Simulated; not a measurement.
# Dielectric response of SrGeO3 (001), SrO faces films

Aim: the electronic and static ε of perovskite SrGeO3 (001), SrO faces from films of several thicknesses in a field.

Main program and level: unnamed code; plane-wave DFT, PBE, built-in PAW (set soft_1); PAW set soft_1, in the first sound run; inputs show where later runs differ.

## (1) The starting structure

The cell holds 12 atoms: 3 Sr, 7 O and 2 Ge. Its edges and angles: a = 3.800 Å, b = 3.800 Å, c = 25.600 Å, α = 90.0°, β = 90.0°, γ = 90.0°. It derives from SrGeO3 (perovskite SrGeO3). Vacuum lies along c.

As a file:

```cif
data_structure
_symmetry_space_group_name_H-M 'P 1'
_symmetry_Int_Tables_number 1
_cell_length_a 3.8000
_cell_length_b 3.8000
_cell_length_c 25.6000
_cell_angle_alpha 90.000
_cell_angle_beta 90.000
_cell_angle_gamma 90.000
_cell_volume 369.66
loop_
_atom_site_label
_atom_site_type_symbol
_atom_site_fract_x
_atom_site_fract_y
_atom_site_fract_z
_atom_site_occupancy
Sr1 Sr 0.00000 0.00000 0.35156 1
O2 O 0.50000 0.50000 0.35156 1
Ge3 Ge 0.50000 0.50000 0.42578 1
O4 O 0.00000 0.50000 0.42578 1
O5 O 0.50000 0.00000 0.42578 1
Sr6 Sr 0.00000 0.00000 0.50000 1
O7 O 0.50000 0.50000 0.50000 1
Ge8 Ge 0.50000 0.50000 0.57422 1
O9 O 0.00000 0.50000 0.57422 1
O10 O 0.50000 0.00000 0.57422 1
Sr11 Sr 0.00000 0.00000 0.64844 1
O12 O 0.50000 0.50000 0.64844 1
```

## (2) Relaxation, 12 atoms, units 2

The structure is relaxed first, because levels and dipoles at a surface follow the positions of the outer atoms.

input.yaml

```yaml
crystal:
  lattice:
    - [3.8, 0.0, 0.0]
    - [0.0, 3.8, 0.0]
    - [0.0, 0.0, 25.6]
  atoms:
    - { symbol: Sr, position: [0.0, 0.0, 0.3515625] }
    - { symbol: O, position: [0.5, 0.5, 0.3515625] }
    - { symbol: Ge, position: [0.5, 0.5, 0.42578125] }
    - { symbol: O, position: [0.0, 0.5, 0.42578125] }
    - { symbol: O, position: [0.5, 0.0, 0.42578125] }
    - { symbol: Sr, position: [0.0, 0.0, 0.5] }
    - { symbol: O, position: [0.5, 0.5, 0.5] }
    - { symbol: Ge, position: [0.5, 0.5, 0.57421875] }
    - { symbol: O, position: [0.0, 0.5, 0.57421875] }
    - { symbol: O, position: [0.5, 0.0, 0.57421875] }
    - { symbol: Sr, position: [0.0, 0.0, 0.6484375] }
    - { symbol: O, position: [0.5, 0.5, 0.6484375] }
kpoints:
  mp_grid: { grid: [10, 10, 1] }
hamiltonian:
  xc: pbe
  pseudopotentials: { kind: paw, paw: { folder: soft_1 } }
scf:
  occupations: { method: fermi_dirac, width: 0.03 }
  convergence: { dr2_threshold: 1.0e-09 }
efield:
  axis: 3
  dipole_correction: true
  ramp_position: 0.97
  ramp_width: 0.06
relax:
  f_tol: 0.003
  max_steps: 100
output:
  eigenvalues: true
  write_potential: true
  write_density: true
  volumetric_format: npy
```

Run with:

```bash
dft run input.yaml --threads 4 --pin off --max-ram 8192MiB --backend cpu --events-out ev --progress --plain --runs-dir out
```

Numbers of over 12 decimals in the logs are rounded to 6 here.

Log:

```text
Engine: dft, x86_64-unknown-linux-gnu
Pseudopotentials: kind: paw
Pseudopotential: Sr, paw, valence charge 10, recommended cutoff 420 eV (normal), soft_1/Sr.paw
Pseudopotential: O, paw, valence charge 6, recommended cutoff 420 eV (normal), soft_1/O.paw
Pseudopotential: Ge, paw, valence charge 14, recommended cutoff 420 eV (normal), soft_1/Ge.paw
Functional definition: PBE
  parameter kappa = 0.804
  parameter beta = 0.066725
  exchange = pbe_x(kappa = kappa, mu = beta*pi^2/3)
  correlation = pbe_c(beta = beta)
Crystal: 12 atoms, lattice volume = 369.664 Å³
Basis set: ecut = 420 eV, 7229 PW (Γ), exchange–correlation on 54×54×360 points (8 copies of the dense FFT grid, shifted against one another)
Bands: 62, of which v1, the nominal top of the filled ones, is band 50 counted from 1 (49 counted from 0)
Symmetry: 8 space group operations
k-points: 21 of 100
Non-local potential: Sr, projectors of the file, l = 0: 3, l = 1: 2, l = 2: 2
Non-local potential: O, projectors of the file, l = 0: 2, l = 1: 2, l = 2: 1
Non-local potential: Ge, projectors of the file, l = 0: 2, l = 1: 2, l = 2: 3, l = 3: 1
PAW form: soft (Blöchl's): semilocal exchange-correlation on the pseudo side does not see the compensation charge
PAW one-centre angular grid: Sr, 110 points (default); XC on 64 Gauss nodes
PAW one-centre angular grid: O, 110 points (default); XC on 64 Gauss nodes
PAW one-centre angular grid: Ge, 590 points (default); XC on 64 Gauss nodes
Initial density: superposition of atomic densities (neutral atoms: chi_scale 0, normalization atom)
Initial wavefunctions: pseudopotential atomic-orbital guess
Functional: x = pbe(κ = 0.804, μ = 0.219515), c = pbe(β = 0.066725)
SCF iter   1: F=—  HF=-23216.431498 eV  |F-HF|=—  |Δ(HF+E_count)|=         —  Δρ=1.02e-1  dr2=4.15e1  ethr=3.10e-3  p=0.000 e·Å  D=4.33e-14 V/Å  ΔV_dip=-0.00 eV  dr2_dipole=1.36e-8  V_vac-E_F(+/−)=10.31/10.31 eV  ⟨swp⟩=12.4  Hψ=8033  notcnv=0  defer=16
efield: sawtooth ramp at fractional position 0.9700 (set: `efield.ramp_position`, or a place that a band, a saddle search or an elastic batch's reference lends), width 0.0600; the density the first Hamiltonian is built on has a dipole p = 0.000 e·Å; the dipole correction subtracts the counter field D = 4.33e-14 V/Å, which shifts the + side's vacuum level by -0.00 eV against the − side's; the planar-averaged density in the ramp window peaks in size at 1.2e-7 e/Å³
preconditioner: auto → Resta (q_TF=auto, 2.194 Å⁻¹)  ε∞=2.0  [insulator: Δε(μ)=4.242 eV  Ē_g=19.142 eV  σ=0.030 eV  W_gap=1.00  n_scr=60 (ndim 8)  ℏωp=18.7 eV  f_vac=0.536  D(μ)=0.00/eV (n_scr^D=0)  ε∞_Penn≈2.0  vacuum switching on, ρ_ref=2.7e-2 e/Å³]
SCF iter   2: F=—  HF=-23204.939526 eV  |F-HF|=—  |Δ(HF+E_count)|=    1.15e1  Δρ=4.74e-2  dr2=3.97e0  ethr=3.10e-3  p=0.000 e·Å  D=2.96e-5 V/Å  ΔV_dip=-0.00 eV  dr2_dipole=1.31e-8  V_vac-E_F(+/−)=4.04/4.04 eV  ⟨swp⟩=5.7  Hψ=3338  notcnv=0  defer=118
SCF iter   3: F=—  HF=-23204.050995 eV  |F-HF|=—  |Δ(HF+E_count)|=   8.89e-1  Δρ=1.61e-2  dr2=8.12e-1  ethr=3.10e-3  p=0.000 e·Å  D=5.69e-6 V/Å  ΔV_dip=-0.00 eV  dr2_dipole=2.19e-9  V_vac-E_F(+/−)=3.53/3.53 eV  ⟨swp⟩=4.3  Hψ=2607  notcnv=0  defer=124
SCF iter   4: F=—  HF=-23204.030418 eV  |F-HF|=—  |Δ(HF+E_count)|=   2.06e-2  Δρ=1.42e-2  dr2=6.78e-1  ethr=8.12e-4  p=-0.000 e·Å  D=-1.82e-5 V/Å  ΔV_dip=0.00 eV  dr2_dipole=1.18e-8  V_vac-E_F(+/−)=2.38/2.38 eV  ⟨swp⟩=7.3  Hψ=3237  notcnv=0  defer=132
SCF iter   5: F=—  HF=-23203.898204 eV  |F-HF|=—  |Δ(HF+E_count)|=   1.32e-1  Δρ=1.91e-3  dr2=1.32e-2  ethr=6.78e-4  p=-0.000 e·Å  D=-3.78e-6 V/Å  ΔV_dip=0.00 eV  dr2_dipole=1.76e-10  V_vac-E_F(+/−)=1.90/1.90 eV  ⟨swp⟩=5.8  Hψ=2187  notcnv=0  defer=143
SCF iter   6: F=—  HF=-23203.899850 eV  |F-HF|=—  |Δ(HF+E_count)|=   1.65e-3  Δρ=9.37e-4  dr2=5.82e-3  ethr=1.32e-5  p=-0.000 e·Å  D=-7.63e-8 V/Å  ΔV_dip=0.00 eV  dr2_dipole=1.42e-11  V_vac-E_F(+/−)=2.10/2.10 eV  ⟨swp⟩=4.6  Hψ=2347  notcnv=0  defer=144
SCF iter   7: F=—  HF=-23203.898944 eV  |F-HF|=—  |Δ(HF+E_count)|=   9.05e-4  Δρ=3.51e-4  dr2=7.15e-4  ethr=5.82e-6  p=0.000 e·Å  D=3.15e-7 V/Å  ΔV_dip=-0.00 eV  dr2_dipole=3.55e-12  V_vac-E_F(+/−)=2.03/2.03 eV  ⟨swp⟩=2.9  Hψ=1646  notcnv=0  defer=144
SCF iter   8: F=—  HF=-23203.898959 eV  |F-HF|=—  |Δ(HF+E_count)|=   1.45e-5  Δρ=2.20e-4  dr2=1.54e-4  ethr=7.15e-7  p=-0.000 e·Å  D=-6.17e-7 V/Å  ΔV_dip=0.00 eV  dr2_dipole=2.64e-11  V_vac-E_F(+/−)=2.00/2.00 eV  ⟨swp⟩=2.5  Hψ=1934  notcnv=0  defer=142
SCF iter   9: F=—  HF=-23203.898935 eV  |F-HF|=—  |Δ(HF+E_count)|=   2.40e-5  Δρ=4.25e-5  dr2=9.72e-6  ethr=1.54e-7  p=0.000 e·Å  D=2.07e-7 V/Å  ΔV_dip=-0.00 eV  dr2_dipole=1.43e-12  V_vac-E_F(+/−)=2.00/2.00 eV  ⟨swp⟩=2.1  Hψ=1914  notcnv=0  defer=140
SCF iter  10: F=—  HF=-23203.898874 eV  |F-HF|=—  |Δ(HF+E_count)|=   6.05e-5  Δρ=1.49e-5  dr2=6.67e-7  ethr=9.72e-9  p=-0.000 e·Å  D=-5.13e-7 V/Å  ΔV_dip=0.00 eV  dr2_dipole=6.80e-12  V_vac-E_F(+/−)=2.00/2.00 eV  ⟨swp⟩=2.0  Hψ=2149  notcnv=0  defer=140
SCF iter  11: F=—  HF=-23203.898436 eV  |F-HF|=—  |Δ(HF+E_count)|=   4.38e-4  Δρ=4.95e-6  dr2=7.13e-8  ethr=6.67e-10  p=0.000 e·Å  D=1.87e-7 V/Å  ΔV_dip=-0.00 eV  dr2_dipole=1.27e-12  V_vac-E_F(+/−)=2.00/2.00 eV  ⟨swp⟩=2.0  Hψ=2289  notcnv=0  defer=140
SCF iter  12: F=—  HF=-23203.898436 eV  |F-HF|=—  |Δ(HF+E_count)|=   2.69e-8  Δρ=1.78e-6  dr2=8.08e-9  ethr=7.13e-11  p=-0.000 e·Å  D=-1.64e-7 V/Å  ΔV_dip=0.00 eV  dr2_dipole=1.16e-12  V_vac-E_F(+/−)=2.00/2.00 eV  ⟨swp⟩=2.2  Hψ=2157  notcnv=0  defer=140
SCF iter  13: F=—  HF=-23203.898436 eV  |F-HF|=—  |Δ(HF+E_count)|=   4.54e-9  Δρ=1.14e-6  dr2=4.21e-9  ethr=8.08e-12  p=0.000 e·Å  D=2.12e-7 V/Å  ΔV_dip=-0.00 eV  dr2_dipole=2.12e-12  V_vac-E_F(+/−)=2.00/2.00 eV  ⟨swp⟩=2.1  Hψ=1942  notcnv=0  defer=140
iter 14 did not close the SCF: its close was put off until two iterations running show no level that it waits for move by more than its bar (scf_convergence_deferred on its scf_iter line)
SCF iter  14: F=-23203.898436 eV  HF=-23203.898436 eV  |F-HF|=3.09e-10  |Δ(HF+E_count)|=  6.69e-10  Δρ=4.24e-7  dr2=6.00e-10  ethr=1.00e-12  p=-0.000 e·Å  D=-4.75e-8 V/Å  ΔV_dip=0.00 eV  dr2_dipole=1.03e-13  V_vac-E_F(+/−)=2.00/2.00 eV  ⟨swp⟩=27.2  Hψ=14411  notcnv=0
iter 15 did not close the SCF: its close was put off until two iterations running show no level that it waits for move by more than its bar (scf_convergence_deferred on its scf_iter line)
[...]
SCF iter  10: F=-23204.079900 eV  HF=-23204.079900 eV  |F-HF|=5.09e-10  |Δ(HF+E_count)|=   4.87e-9  Δρ=4.40e-7  dr2=4.53e-10  ethr=1.00e-12  p=0.000 e·Å  D=1.22e-8 V/Å  ΔV_dip=-0.00 eV  dr2_dipole=2.25e-15  V_vac-E_F(+/−)=2.82/2.82 eV  ⟨swp⟩=22.7  Hψ=11615  notcnv=0
SCF 3 converged in 10 iterations: F = -23204.079900 eV  dr2 = 4.53e-10
relax step   3: F+E_penalty+E_count = -23204.07989982 eV  Δ(F+E_penalty+E_count) = -1.357e-1 eV  max|allowed force component| = 4.619e-1 eV/Å  Δτ_max = 0.0936 Å  (10 SCF iters, accepted)
[...]
relax step   4: F+E_penalty+E_count = -23204.09933960 eV  Δ(F+E_penalty+E_count) = -1.944e-2 eV  max|allowed force component| = 6.541e-2 eV/Å  Δτ_max = 0.0374 Å  (10 SCF iters, accepted)
[...]
relax step   5: F+E_penalty+E_count = -23204.10111203 eV  Δ(F+E_penalty+E_count) = -1.772e-3 eV  max|allowed force component| = 4.802e-2 eV/Å  Δτ_max = 0.0138 Å  (9 SCF iters, accepted)
SCF iter   1: F=—  HF=-23204.101791 eV  |F-HF|=—  |Δ(HF+E_count)|=         —  Δρ=2.36e-4  dr2=2.10e-4  ethr=3.22e-6  p=-0.000 e·Å  D=-1.37e-8 V/Å  ΔV_dip=0.00 eV  dr2_dipole=4.70e-17  V_vac-E_F(+/−)=2.77/2.77 eV  ⟨swp⟩=2.6  Hψ=2565  notcnv=0  defer=126
efield: sawtooth ramp at fractional position 0.9700 (set: `efield.ramp_position`, or a place that a band, a saddle search or an elastic batch's reference lends), width 0.0600; the density the first Hamiltonian is built on has a dipole p = -0.000 e·Å; the dipole correction subtracts the counter field D = -1.37e-8 V/Å, which shifts the + side's vacuum level by +0.00 eV against the − side's; the planar-averaged density in the ramp window peaks in size at 1.5e-7 e/Å³
preconditioner: auto → Resta (q_TF=auto, 2.194 Å⁻¹)  ε∞=2.2  [insulator: Δε(μ)=1.653 eV  Ē_g=17.356 eV  σ=0.030 eV  W_gap=1.00  n_scr=60 (ndim 8)  ℏωp=18.7 eV  f_vac=0.585  D(μ)=0.00/eV (n_scr^D=0)  ε∞_Penn≈2.2  vacuum switching on, ρ_ref=2.2e-2 e/Å³]
SCF iter   2: F=—  HF=-23204.101766 eV  |F-HF|=—  |Δ(HF+E_count)|=   2.44e-5  Δρ=1.36e-4  dr2=2.90e-5  ethr=2.10e-7  p=-0.000 e·Å  D=-1.10e-8 V/Å  ΔV_dip=0.00 eV  dr2_dipole=1.02e-14  V_vac-E_F(+/−)=2.75/2.75 eV  ⟨swp⟩=2.0  Hψ=1889  notcnv=0  defer=125
SCF iter   3: F=—  HF=-23204.101761 eV  |F-HF|=—  |Δ(HF+E_count)|=   5.58e-6  Δρ=5.27e-5  dr2=8.09e-6  ethr=2.90e-8  p=-0.000 e·Å  D=-4.38e-8 V/Å  ΔV_dip=0.00 eV  dr2_dipole=1.57e-14  V_vac-E_F(+/−)=2.75/2.75 eV  ⟨swp⟩=2.0  Hψ=1903  notcnv=0  defer=125
SCF iter   4: F=—  HF=-23204.101328 eV  |F-HF|=—  |Δ(HF+E_count)|=   4.33e-4  Δρ=2.59e-5  dr2=1.80e-6  ethr=8.09e-9  p=-0.000 e·Å  D=-9.38e-9 V/Å  ΔV_dip=0.00 eV  dr2_dipole=2.44e-14  V_vac-E_F(+/−)=2.75/2.75 eV  ⟨swp⟩=2.2  Hψ=1885  notcnv=0  defer=125
SCF iter   5: F=—  HF=-23204.101328 eV  |F-HF|=—  |Δ(HF+E_count)|=   1.70e-7  Δρ=6.80e-6  dr2=1.01e-7  ethr=1.80e-9  p=-0.000 e·Å  D=-4.10e-8 V/Å  ΔV_dip=0.00 eV  dr2_dipole=1.14e-14  V_vac-E_F(+/−)=2.75/2.75 eV  ⟨swp⟩=2.0  Hψ=1888  notcnv=0  defer=125
SCF iter   6: F=—  HF=-23204.101328 eV  |F-HF|=—  |Δ(HF+E_count)|=   9.49e-9  Δρ=3.61e-6  dr2=4.09e-8  ethr=1.01e-10  p=-0.000 e·Å  D=-8.44e-9 V/Å  ΔV_dip=0.00 eV  dr2_dipole=1.02e-14  V_vac-E_F(+/−)=2.75/2.75 eV  ⟨swp⟩=2.6  Hψ=1926  notcnv=0  defer=125
SCF iter   7: F=—  HF=-23204.101328 eV  |F-HF|=—  |Δ(HF+E_count)|=   5.71e-9  Δρ=9.30e-7  dr2=2.06e-9  ethr=4.09e-11  p=-0.000 e·Å  D=-2.46e-8 V/Å  ΔV_dip=0.00 eV  dr2_dipole=3.83e-15  V_vac-E_F(+/−)=2.75/2.75 eV  ⟨swp⟩=2.0  Hψ=1875  notcnv=0  defer=125
SCF iter   8: F=-23204.101328 eV  HF=-23204.101328 eV  |F-HF|=2.66e-10  |Δ(HF+E_count)|=  7.64e-11  Δρ=3.40e-7  dr2=2.36e-10  ethr=1.00e-12  p=-0.000 e·Å  D=-1.28e-8 V/Å  ΔV_dip=0.00 eV  dr2_dipole=4.99e-19  V_vac-E_F(+/−)=2.75/2.75 eV  ⟨swp⟩=18.0  Hψ=9979  notcnv=0
SCF 6 converged in 8 iterations: F = -23204.101328 eV  dr2 = 2.36e-10
relax step   6: F+E_penalty+E_count = -23204.10132767 eV  Δ(F+E_penalty+E_count) = -2.156e-4 eV  max|allowed force component| = 1.920e-3 eV/Å  Δτ_max = 0.0037 Å  (8 SCF iters, accepted)
WARN: The output density's exchange-correlation potential varies sharply where the density is thin. Do not read a vacuum level from v_tot or v_xc, or from such a field of the output density. On a cell that repeats whose density bears no net charge and no dipole along the vacuum's axis use v_es (v_loc + v_h of the components); under efield.dipole_correction with no amplitude use v_es + v_field, which holds any externa [...]
SCF converged after 8 iterations
Free energy (F): -23204.101328 eV
Harris-Foulkes:  -23204.101328 eV  (|F-HF|=2.66e-10)
Internal energy: -23204.101328 eV  (E = F + TS)
E sigma→0 (E₀):  -23204.101328 eV
Fermi energy:    2.602455 eV
Dipole field:    D = -0.000000 V/Å  (p = -0.000000 e·Å, saw-weighted, corrected)
Work function:   Φ+ = 2.7451 eV   Φ− = 2.7451 eV
Levels:          The Fermi level and band energies are counted from a zero that moves with the ramp; work functions are not
--- Per-component energies (eV) ---
  E_band       = -1105.831993
  E_kinetic    = 2079.833452
  E_local      = -120119.292198  (includes V_loc(G=0)·N_el)
  E_nonlocal   = 1519.432214
  E_hartree    = 58853.777807
  E_xc         = -1175.249224
  E_vxc        = -1244.444723  (∫ρ·V_xc dr)
  E_paw        = -13257.524570  (= ΣΔE_a)
  E_vpaw       = -1048.921360  (= ΣTr[D̂ρ^β])
  E_aug_tail   = 0.005424  (compensation charges beyond the density's cutoff)
  E_efield     = 0.000000  (sawtooth field / dipole correction)
  E_vefield    = -0.000000  (∫n·V_field dr)
  E_ewald      = 48894.915768
  E_smearing   = -0.000000  (= −TS)
  E_closure    = -0.000000  (closes the sum)
  Σ components = -23204.101328   (vs F -23204.101328, Δ=0.00e0)
--- Forces (eV/Å), atoms counted from 1 ---
  atom   1  Sr     0.00000000    -0.00000000     0.00013584
  atom   2  O     -0.00000000     0.00000000    -0.00178147
  atom   3  Ge     0.00000000     0.00000000     0.00192021
  atom   4  O     -0.00000000     0.00000000    -0.00031683
  atom   5  O      0.00000000     0.00000000    -0.00031683
  atom   6  Sr     0.00000000     0.00000000     0.00000023
  atom   7  O     -0.00000000    -0.00000000    -0.00000024
  atom   8  Ge    -0.00000000    -0.00000000    -0.00191993
  atom   9  O      0.00000000    -0.00000000     0.00031667
  atom  10  O     -0.00000000     0.00000000     0.00031667
  atom  11  Sr    -0.00000000     0.00000000    -0.00013570
  atom  12  O      0.00000000     0.00000000     0.00178135
  max |Σ_I F_I| component: 3.29e-8 eV/Å
--- Band table (eV; the first three rows and the last of 21) ---
  k-point 0: bands = [... 46 lower, 1.2615, 1.2615, 1.3807, 1.3807, 3.3765, 4.3560, 4.7212, 5.5904, ... 8 higher]
  k-point 1: bands = [... 46 lower, 1.1911, 1.1968, 1.3257, 1.3642, 3.6552, 4.4691, 4.8096, 5.6893, ... 8 higher]
  k-point 2: bands = [... 46 lower, 1.0310, 1.1840, 1.3700, 1.4148, 4.3449, 4.7929, 5.0886, 5.9860, ... 8 higher]
  k-point 20: bands = [... 46 lower, 1.6601, 1.6942, 1.6942, 1.6964, 7.3833, 7.3833, 7.6594, 7.6594, ... 8 higher]
--- Relaxed structure (6 steps of the walk, 6 accepted, 0 SCFs on fresh bases) ---
  F+E_penalty+E_count = -23204.10132767 eV   max|allowed force component| = 1.920e-3 eV/Å
  atoms:
    - { symbol: Sr, position: [2.879975764092807e-18, 0, 0.353763] }
    - { symbol: O, position: [0.500000, 0.500000, 0.347932] }
    - { symbol: Ge, position: [0.500000, 0.500000, 0.422657] }
    - { symbol: O, position: [-2.345654633515578e-18, 0.500000, 0.423989] }
    - { symbol: O, position: [0.500000, 0.0, 0.423989] }
    - { symbol: Sr, position: [0, 0, 0.500000] }
    - { symbol: O, position: [0.500000, 0.500000, 0.500000] }
    - { symbol: Ge, position: [0.500000, 0.500000, 0.577343] }
    - { symbol: O, position: [2.3456548685648164e-18, 0.500000, 0.576011] }
    - { symbol: O, position: [0.500000, 0, 0.576011] }
    - { symbol: Sr, position: [-2.8799763202167396e-18, 0, 0.646237] }
    - { symbol: O, position: [0.500000, 0.500000, 0.652068] }
```

Wall time 94 s (4 threads of AMD EPYC 7B13 (Zen 3), shared host); peak memory 1 GiB; 6 min of CPU time.

The steps of the relaxation:

| step | energy less that of the first step (eV) | largest force component (eV/Å) |
| --- | --- | --- |
| 1 | 0.0000 | 1.0479 |
| 2 | -0.0458 | 1.1923 |
| 3 | -0.1815 | 0.4619 |
| 4 | -0.2009 | 0.0654 |
| 5 | -0.2027 | 0.0480 |
| 6 | -0.2029 | 0.0019 |

The run keeps the 8 symmetry operations that it works with, so distortions that break them were not tested.

The atoms that moved most (Å):

| atom | dx | dy | dz | length |
| --- | --- | --- | --- | --- |
| O12 | 0.000 | 0.000 | 0.093 | 0.093 |
| O2 | 0.000 | 0.000 | -0.093 | 0.093 |
| Ge8 | 0.000 | 0.000 | 0.080 | 0.080 |
| Ge3 | 0.000 | 0.000 | -0.080 | 0.080 |
| Sr11 | 0.000 | 0.000 | -0.056 | 0.056 |
| Sr1 | 0.000 | 0.000 | 0.056 | 0.056 |
| O9 | 0.000 | 0.000 | 0.046 | 0.046 |
| O10 | 0.000 | 0.000 | 0.046 | 0.046 |

Numbers from this step:

- gap on the k-mesh: 1.648 eV
- dipole along the normal: -2.48e-8 e·Å
- ionisation energy, upper face: 3.619 eV
- electron affinity, upper face: 1.971 eV

Running mean over 3.8 Å of the planar mean; the ramp of the sawtooth is left out. The electron's electrostatic potential energy less the Fermi level by z:

| z (Å) | electron's electrostatic potential energy less the Fermi level (eV) |
| --- | --- |
| 3 | 2.75 |
| 4 | 2.74 |
| 5 | 2.74 |
| 6 | 2.63 |
| 7 | 0.403 |
| 8 | -3.18 |
| 9 | -5.60 |
| 10 | -7.39 |
| 11 | -7.51 |
| 12 | -7.17 |
| 13 | -6.84 |
| 14 | -7.34 |
| 15 | -7.48 |
| 16 | -7.15 |
| 17 | -4.27 |
| 18 | -2.44 |
| 19 | 2.00 |
| 20 | 2.71 |
| 21 | 2.74 |
| 22 | 2.74 |

The relaxation took 6 steps and lowered the energy by 0.20 eV; the largest force on the free atoms ends at 0.0019 eV/Å.

The gap is 1.65 eV, with the valence edge 3.62 eV and the conduction edge 1.97 eV under the upper vacuum level.

[end of part 1 of 4]

[Logs are printed without paths, hosts, clocks, repeated set-up lines and the standing remarks that a program may print on its own settings, such as how far it seeks lower states.]

[Hosts, paths, dates, database ids (printed as entryN), source tags and the programs' standing remarks are cut or masked in the printed files.]

[Maps of the electrostatic potential energy from the program leave out the sawtooth potential of an applied field or a dipole correction, so their vacuum need not be flat; planar profiles and work functions include it.]
